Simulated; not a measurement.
# Honeycomb GeS monolayer in a perpendicular field, part 2 of 2

What dipole does a perpendicular field induce in the honeycomb GeS monolayer, and does the gap follow? A positive field points along +c.

Plane-wave DFT, PBE-D3(BJ), built-in PAW.

So far, gap on the k-mesh (eV): step 2 (relaxation) 2.54.

### 3. Single point, field 0

A sawtooth potential applies the field, turning back in the middle of the vacuum. With the dipole correction the typed value is the field outside the slab. The induced dipole is small, so the SCF threshold is tight.

The cell differs from the one that the last finished run ended in (c 33.760 → 19.363 Å).

File input.yaml:

```yaml
crystal:
  lattice:
    - [3.4693901221, 0.0, 0.0]
    - [-1.734695061, 3.0045799814, 0.0]
    - [0.0, 0.0, 19.3634027262]
  atoms:
    - { symbol: S, position: [0.6666666667, 0.3333333333, 0.4647943405] }
    - { symbol: Ge, position: [0.3333333333, 0.6666666667, 0.5352056595] }
kpoints:
  mp_grid: { grid: [18, 18, 1] }
  band_path:
    path: [[0, 0, 0], [0.5, 0, 0], [0.33333333, 0.33333333, 0], [0, 0, 0]]
    npoints: 16
hamiltonian:
  xc: pbe
  dispersion: d3bj
scf:
  occupations: { method: fermi_dirac, width: 0.02585 }
  convergence: { dr2_threshold: 1.0e-10 }
efield:
  axis: 3
  dipole_correction: true
  ramp_position: 0.97
  ramp_width: 0.06
  amplitude: 0
output:
  dos: { projected: true, e_range: [-6, 5] }
  write_potential: true
  write_density: true
  volumetric_format: npy
  elf: true
```

The run is started by

```bash
> dft run input.yaml --threads 2 --pin off --max-ram 3072MiB --backend cpu --events-out ev --progress --plain --runs-dir out
```

Numbers of over 12 decimals in the logs are rounded to 6 here.

The program printed:

```text
[...]
Crystal: 2 atoms, lattice volume = 201.845 Å³
Basis set: ecut = 420 eV, 3935 PW (Γ)
Bands: 14, of which v1, the nominal top of the filled ones, is band 10 counted from 1 (9 counted from 0)
Symmetry: 6 space group operations
[...]
k-points: 37 of 324 (time reversal used)
[...]
SCF iter   1: F=—  HF=-5197.832251 eV  |F-HF|=—  |Δ(HF+E_count)|=         —  Δρ=1.17e-3  dr2=5.38e-3  ethr=1.77e-3  p=0.078 e·Å  D=7.00e-2 V/Å  ΔV_dip=-1.35 eV  dr2_dipole=1.78e-3  V_vac-E_F(+/−)=4.27/5.62 eV  ⟨swp⟩=7.2  Hψ=3525  notcnv=0
efield: sawtooth ramp at fractional position 0.9700 (set: `efield.ramp_position`, or a place that a band, a saddle search or an elastic batch's reference lends), width 0.0600; the density the first Hamiltonian is built on has a dipole p = 0.078 e·Å; the dipole correction subtracts the counter field D = 7.00e-2 V/Å, which shifts the + side's vacuum level by -1.35 eV against the − side's; the planar-averaged density in the ramp window peaks in size at 3.3e-5 e/Å³
[...]
SCF iter   2: F=—  HF=-5197.834000 eV  |F-HF|=—  |Δ(HF+E_count)|=   1.75e-3  Δρ=1.05e-3  dr2=1.22e-2  ethr=2.69e-5  p=0.047 e·Å  D=4.17e-2 V/Å  ΔV_dip=-0.81 eV  dr2_dipole=1.14e-3  V_vac-E_F(+/−)=4.56/5.37 eV  ⟨swp⟩=4.0  Hψ=1408  notcnv=0
[...]
SCF iter   9: F=-5197.832978 eV  HF=-5197.832978 eV  |F-HF|=8.73e-11  |Δ(HF+E_count)|=   3.46e-9  Δρ=1.06e-7  dr2=2.70e-11  ethr=1.00e-12  p=0.041 e·Å  D=3.70e-2 V/Å  ΔV_dip=-0.72 eV  dr2_dipole=1.62e-13  V_vac-E_F(+/−)=4.56/5.28 eV  ⟨swp⟩=3.2  Hψ=1944  notcnv=0
SCF 1 converged in 9 iterations: F = -5197.832978 eV  dr2 = 2.70e-11
[...]
NSCF: frozen V_eff on 49 k-points
efield: sawtooth ramp at fractional position 0.9700 (kept from the solve that this one continues, or follows in the run), width 0.0600; the density the first Hamiltonian is built on has a dipole p = 0.041 e·Å; the dipole correction subtracts the counter field D = 3.70e-2 V/Å, which shifts the + side's vacuum level by -0.72 eV against the − side's; the planar-averaged density in the ramp window peaks in size at 1.2e-5 e/Å³
WARN: The output density's exchange-correlation potential varies sharply where the density is thin. Do not read a vacuum level from v_tot or v_xc, or from such a field of the output density. On a cell that repeats whose density bears no net charge and no dipole along the vacuum's axis use v_es (v_loc + v_h of the components); under efield.dipole_correction with no amplitude use v_es + v_field, which holds any externa [...]
SCF converged after 9 iterations
Free energy (F): -5197.832978 eV
[...]
Internal energy: -5197.832978 eV  (E = F + TS)
E sigma→0 (E₀):  -5197.832978 eV
Fermi energy:    -2.292095 eV
Dipole field:    D = 0.036979 V/Å  (p = 0.041249 e·Å, saw-weighted, corrected)
Work function:   Φ+ = 4.5646 eV   Φ− = 5.2806 eV
Levels:          The Fermi level and band energies are counted from a zero that moves with the ramp; work functions are not
[...]
--- Band table (eV; the first three rows and the last of 37) ---
  k-point 0: bands = [... 6 lower, -9.7709, -3.8886, -3.8886, -3.8848, -0.4004, 1.7260, 1.7260, 1.9630]
  k-point 1: bands = [... 6 lower, -9.7532, -4.2086, -3.9466, -3.8143, -0.2120, 1.5894, 1.7834, 2.0300]
  k-point 2: bands = [... 6 lower, -9.7073, -4.8460, -4.1051, -3.7503, 0.0585, 1.3870, 1.9263, 2.2271]
  k-point 36: bands = [... 6 lower, -10.7666, -7.5666, -5.7525, -4.2549, -0.9037, 1.3210, 2.3356, 5.5119]
```

The job ended after 7.2 s (2 threads of Intel Xeon Platinum 8488C (Sapphire Rapids), shared host; peak memory 0.51 GiB).

Numbers from this step:

- gap on the k-mesh: 2.520 eV
- dipole along the normal: 0.04125 e·Å
- gap along the path: 2.515 eV
- smallest direct gap along the path: 2.733 eV
- step between the vacuum levels: -0.7160 eV
- ionisation energy, upper face: 5.840 eV
- electron affinity, upper face: 3.325 eV
- ionisation energy, lower face: 6.556 eV
- gap, the smaller of path and mesh: 2.515 eV

Running mean over a fixed 2.7 Å (it still follows the layers) of the planar mean; the ramp of the sawtooth is left out. Table of electron's electrostatic potential energy less the Fermi level by z:

```tsv
z (Å)	electron's electrostatic potential energy less the Fermi level (eV)
3.0	5.28
3.5	5.28
4.0	5.28
4.5	5.28
5.0	5.28
5.5	5.27
6.0	5.25
6.5	5.13
7.0	4.57
7.5	2.86
8.0	0.628
8.5	-1.59
9.0	-3.98
9.5	-5.98
10.0	-6.02
10.5	-4.36
11.0	-2.31
11.5	-0.167
12.0	2.18
12.5	3.80
13.0	4.36
13.5	4.51
14.0	4.55
14.5	4.56
15.0	4.56
15.5	4.56
16.0	4.56
```

The density of states has structure finer than the step of the table below, so its rows give means over 0.25 eV, whole bins alone (the curve runs from -6 to 3.21 eV). Peaks (eV: height): -4.400: 4.91, -3.600: 2.88, -1.950: 5.73, -1.310: 7.36, 1.720: 3.51.

The density of states by energy, zero at the Fermi level of the run, which the smearing sets inside the gap; means over each step:

energy (eV), density of states (states/eV a cell) and a bar:
```
    -5.50       0.00 
    -5.25       0.19 ##
    -5.00       0.43 #####
    -4.75       0.52 ######
    -4.50       2.70 ##############################
    -4.25       2.28 #########################
    -4.00       0.81 #########
    -3.75       1.58 ##################
    -3.50       1.77 ####################
    -3.25       1.11 ############
    -3.00       1.39 ###############
    -2.75       0.88 ##########
    -2.50       0.70 ########
    -2.25       0.62 #######
    -2.00       2.41 ###########################
    -1.75       2.03 #######################
    -1.50       2.36 ##########################
    -1.25       2.25 #########################
    -1.00       0.00 
    -0.75       0.00 
    -0.50       0.00 
    -0.25       0.00 
     0.00       0.00 
     0.25       0.00 
     0.50       0.00 
     0.75       0.00 
     1.00       0.00 
     1.25       0.69 ########
     1.50       1.93 #####################
     1.75       2.44 ###########################
     2.00       1.48 ################
     2.25       1.07 ############
     2.50       0.27 ###
     2.75       0.00 
     3.00       0.53 ######
```

Projected DOS per atom over height of the atomic layer and energy from the Fermi level. Layers: S Ge from below.

Ten even steps from '0' (0.00 states/eV) to '9' (1.43 states/eV), each cell a mean:
```
12
00
25
58
35
00
00
00
00
00
43
87
76
30
51
62
93
62
95
11
00
00
```
Columns: height of the atomic layer (Å) from 9 to 10.4; rows upwards: energy from the Fermi level (eV) from -5.96 to 3.22.

The electronic bands at the labelled points (eV, zero at the Fermi level of the run, which the smearing sets inside the gap):

```tsv
point	band 7	band 8	band 9	band 10	band 11	band 12	band 13	band 14
Γ	-7.48	-1.60	-1.60	-1.59	1.89	4.02	4.02	4.26
halfway	-7.41	-4.20	-2.40	-1.31	1.64	3.89	4.51	5.25
M	-8.60	-4.23	-3.00	-2.13	1.33	2.91	4.40	5.94
halfway	-8.51	-4.59	-3.59	-1.98	1.73	3.70	3.76	6.50
K	-8.47	-5.27	-3.46	-1.96	1.39	3.61	4.63	7.80
halfway	-7.49	-4.22	-3.22	-1.28	2.17	3.64	4.31	5.61
Γ	-7.48	-1.60	-1.60	-1.59	1.89	4.02	4.02	4.26
```

The electronic bands as a text plot (rows in eV, shown from -8.6 to 4.3 only):

```
    4.0 |++++  ++++++          ++++++                 +++++++++++
    3.5 |    ++      ++++        +++++++++++++++ +++++   ++++
    2.9 |                ++++++++               +
    2.4 |  +++++                                   ++++++++++++
    1.8 |++     ++++             +++++       ++++++            ++
    1.3 |           +++++++++++++     +++++++
    0.8 |
    0.2 |
   -0.3 |
   -0.8 |
   -1.4 |***************                        *****************
   -1.9 | *******       ************************          ******
   -2.4 |   *    *****                                 ***  *
   -3.0 |    ***      **********                    ***   **
   -3.5 |       *               ***************    *   ***
   -4.0 |        ***        *****              ********
   -4.6 |           ********     ****          *
   -5.1 |                            **********
   -5.7 |
   -6.2 |
   -6.7 |
   -7.3 |************                               *************
   -7.8 |            ***                        ****
   -8.3 |               ************************
         Γ                   M           K                      Γ
```

Electrostatic potential energy in the ca plane at fractional y = 0.333, with atoms of S within 0.2 Å of it. With pseudopotentials it is smooth inside the atoms' cores, unlike the true potential.

Ten even steps from '0' (-28 eV) to '9' (3 eV), each cell a mean:
```
99999999999999999986347788899999999999999999
99999999999999999850002789999999999999999999
99999999999999999820000689999999999999999999
99999999999999999830001689999999999999999999
99999999999999999972015788999999999999999999
99999999999999999998777777899999999999999999
99999999999999999999887666899999999999999999
99999999999999999999987656899999999999999999
99999999999999999998887767899999999999999999
```
Columns run along c (16.0 Å, from fractional 0.09 to 0.91 of the cell; values clipped at the 3rd and 97th percentile), rows up along a (3.5 Å). Atoms in or near the plane, at fractional coordinates: S at (0.46, 0.67).

Valence density in the ca plane at fractional y = 0.333, with atoms of S within 0.2 Å of it. It is the smooth field of the valence electrons, not physical close to the nuclei.

Ten steps, logarithmic in the rise over the least value, from '0' (0.0 e/Å³) to '9' (1.1 e/Å³), each cell a mean:
```
00000000000000013578998765432100000000000000
00000000000000014689999764321100000000000000
00000000000000024799789864321000000000000000
00000000000000024799999864321000000000000000
00000000000000013589998765432100000000000000
00000000000000012457887766532100000000000000
00000000000000001235566776543100000000000000
00000000000000001234556777643100000000000000
00000000000000001346677766542100000000000000
```
Columns run along c (16.0 Å, from fractional 0.09 to 0.91 of the cell), rows up along a (3.5 Å). Atoms in or near the plane, at fractional coordinates: S at (0.46, 0.67).

ELF in the ca plane at fractional y = 0.333, with atoms of S within 0.2 Å of it. It is the smooth field of the valence electrons, not physical close to the nuclei.

Values, 5 rows by 16 columns, each cell a mean:
```
0.00 0.00 0.00 0.00 0.02 0.27 0.78 0.78 0.58 0.23 0.10 0.01 0.00 0.00 0.00 0.00
0.00 0.00 0.00 0.00 0.03 0.43 0.90 0.31 0.60 0.08 0.01 0.00 0.00 0.00 0.00 0.00
0.00 0.00 0.00 0.00 0.02 0.28 0.80 0.77 0.59 0.21 0.09 0.01 0.00 0.00 0.00 0.00
0.00 0.00 0.00 0.00 0.00 0.03 0.22 0.41 0.36 0.57 0.47 0.06 0.00 0.00 0.00 0.00
0.00 0.00 0.00 0.00 0.00 0.02 0.19 0.37 0.35 0.59 0.49 0.07 0.00 0.00 0.00 0.00
```
Columns run along c (16.0 Å, from fractional 0.09 to 0.91 of the cell), rows up along a (3.5 Å). Atoms in or near the plane, at fractional coordinates: S at (0.46, 0.67).

The gap is 2.51 eV, with the valence edge 5.84 eV and the conduction edge 3.32 eV under the upper vacuum level.

### 4. Atoms held, field 0.1 V/Å

input.yaml: that of step 3 with these lines changed.

```diff
@@ -24,5 +24,4 @@
   ramp_width: 0.06
-  amplitude: 0
+  amplitude: 0.1
 output:
-  dos: { projected: true, e_range: [-6, 5] }
   write_potential: true
@@ -30,2 +29 @@
   volumetric_format: npy
-  elf: true
```

The program printed:

```text
[...]
Crystal: 2 atoms, lattice volume = 201.845 Å³
Basis set: ecut = 420 eV, 3935 PW (Γ)
Bands: 14, of which v1, the nominal top of the filled ones, is band 10 counted from 1 (9 counted from 0)
Symmetry: 6 space group operations
[...]
k-points: 37 of 324 (time reversal used)
[...]
--- Band table (eV; the first three rows and the last of 37) ---
  k-point 0: bands = [... 6 lower, -9.7568, -3.8774, -3.8774, -3.8703, -0.3737, 1.7404, 1.7404, 2.1842]
  k-point 1: bands = [... 6 lower, -9.7391, -4.1989, -3.9355, -3.7979, -0.1843, 1.6015, 1.7978, 2.2566]
  k-point 2: bands = [... 6 lower, -9.6932, -4.8365, -4.0939, -3.7333, 0.0867, 1.4043, 1.9409, 2.4503]
  k-point 36: bands = [... 6 lower, -10.7529, -7.5551, -5.7456, -4.2369, -0.8870, 1.3432, 2.3570, 5.5273]
[key lines of the parts left out:]
SCF converged after 11 iterations
Free energy (F): -5197.838191 eV
Fermi energy:    -2.275440 eV
Dipole field:    D = 0.056486 V/Å  (p = 0.063008 e·Å, saw-weighted, corrected)
```

Elapsed: 7.8 s, on 2 threads; peak memory 0.49 GiB.

The dipole is 0.0630 e·Å, 0.0218 e·Å from its value without field, and the gap 2.515 eV.

### 5. Single point, field -0.1 V/Å

input.yaml: that of step 4 with these lines changed.

```diff
@@ -24,3 +24,3 @@
   ramp_width: 0.06
-  amplitude: 0.1
+  amplitude: -0.1
 output:
```

The program printed:

```text
[...]
Crystal: 2 atoms, lattice volume = 201.845 Å³
Basis set: ecut = 420 eV, 3935 PW (Γ)
Bands: 14, of which v1, the nominal top of the filled ones, is band 10 counted from 1 (9 counted from 0)
Symmetry: 6 space group operations
[...]
k-points: 37 of 324 (time reversal used)
[...]
--- Band table (eV; the first three rows and the last of 37) ---
  k-point 0: bands = [... 6 lower, -9.7862, -3.9010, -3.9010, -3.9007, -0.4297, 1.6818, 1.7104, 1.7104]
  k-point 1: bands = [... 6 lower, -9.7685, -4.2196, -3.9591, -3.8321, -0.2427, 1.5690, 1.7546, 1.7677]
  k-point 2: bands = [... 6 lower, -9.7227, -4.8568, -4.1176, -3.7687, 0.0272, 1.3593, 1.9104, 1.9545]
  k-point 36: bands = [... 6 lower, -10.7815, -7.5794, -5.7607, -4.2740, -0.9217, 1.2974, 2.3128, 5.4857]
[key lines of the parts left out:]
SCF converged after 11 iterations
Free energy (F): -5197.829942 eV
Fermi energy:    -2.310055 eV
Dipole field:    D = 0.017425 V/Å  (p = 0.019438 e·Å, saw-weighted, corrected)
```

It took 6.7 s on 2 threads; peak memory 0.48 GiB.

The dipole is 0.0194 e·Å, -0.0218 e·Å from its value without field, and the gap 2.515 eV.

### 6. Response, atoms held

This step: plane-wave DFT, PBE-D3(BJ), built-in PAW; response to a field along the normal, atoms held.

The dipoles give the slope, and the difference of two potentials shows where the field is screened.

Numbers from this step:

* equivalent conductor thickness p/(ε₀AE): 3.782 Å
* distance between the outer atoms: 1.363 Å

Table of dipole of the cell by applied field:

```tsv
applied field (V/Å)	dipole of the cell (e·Å)
-0.1000	0.0194
0.0000	0.0412
0.1000	0.0630
```

Local field over the applied field, running mean. From the potentials at -0.1 and 0.1 V/Å; running mean over 2.5 Å. The local field over applied field by z:

```tsv
z (Å)	local field over applied field
4.02	1.000
4.30	0.999
4.59	0.999
4.88	0.998
5.31	0.994
5.59	0.988
5.88	0.978
6.17	0.961
6.45	0.932
6.74	0.886
7.03	0.819
7.32	0.734
7.75	0.586
8.03	0.480
8.32	0.374
8.61	0.274
8.89	0.188
9.18	0.121
9.47	0.0787
9.90	0.0584
10.18	0.0754
10.47	0.119
10.76	0.187
11.04	0.271
11.33	0.365
11.62	0.463
12.05	0.611
12.34	0.708
12.62	0.794
12.91	0.863
13.20	0.913
13.48	0.947
13.77	0.968
14.06	0.982
14.49	0.992
14.77	0.996
15.06	0.998
15.35	0.999
```

Electrons, planar mean, per unit field. Induced electron density against z:

```tsv
z (Å)	induced electron density (e/Å³ per V/Å)
4.5	4.3e-6
5.0	1.4e-5
5.5	4.3e-5
6.0	1.3e-4
6.5	3.7e-4
7.0	9.6e-4
7.5	0.00223
8.0	0.00358
8.5	0.00245
9.0	0.00116
9.5	2.0e-4
10.0	-5.5e-4
10.5	-5.7e-4
11.0	-0.00150
11.5	-0.00338
12.0	-0.00268
12.5	-0.00142
13.0	-6.3e-4
13.5	-2.6e-4
14.0	-1.0e-4
14.5	-3.6e-5
15.0	-1.3e-5
```

The smaller of the gaps on the path and on the k-mesh, counted as 0 under 0.03 eV. The gap stays at 2.51 eV for applied field from -0.1 to 0.1 V/Å.

By hand: between -0.1 and 0.1 V/Å the dipole changes by 0.04357 e·Å, a slope of 0.2179 e·Å²/V. A perfect conductor of thickness t has p = ε₀AEt, so t = 180.95 × 0.2179 / 10.424 = 3.78 Å (e/ε₀ = 180.95 V·Å, A in Å²).

The induced dipole is that of a conductor 3.78 Å thick.

### 7. Summary of results

```
gap without field                          : 2.51 eV
ionisation energy, upper face              : 5.84 eV
electron affinity, upper face              : 3.32 eV
step between the vacuum levels             : -0.716 eV
equivalent conductor thickness, atoms held : 3.78 Å
```

**Reading.** The induced dipole equals that of a perfect conductor 3.78 Å thick, while the outer atoms lie 1.36 Å apart; an out-of-plane ε follows only once a thickness t is chosen, by 1 − 1/ε = 3.78 Å / t. The two faces differ: the vacuum level above lies 0.72 eV lower than the one below. The gap stays within 0.01 eV of 2.51 eV over the fields run, up to 0.1 V/Å in size. Semilocal functionals give gaps that are too small, and excitons are not included. Spin-orbit coupling is left out.

[Logs are printed without paths, hosts, clocks, repeated set-up lines and the standing remarks that a program may print on its own settings, such as how far it seeks lower states.]

[Hosts, paths, dates, database ids (printed as entryN), source tags and the programs' standing remarks are cut or masked in the printed files.]

[Maps of the electrostatic potential energy from the program leave out the sawtooth potential of an applied field or a dipole correction, so their vacuum need not be flat; planar profiles and work functions include it.]
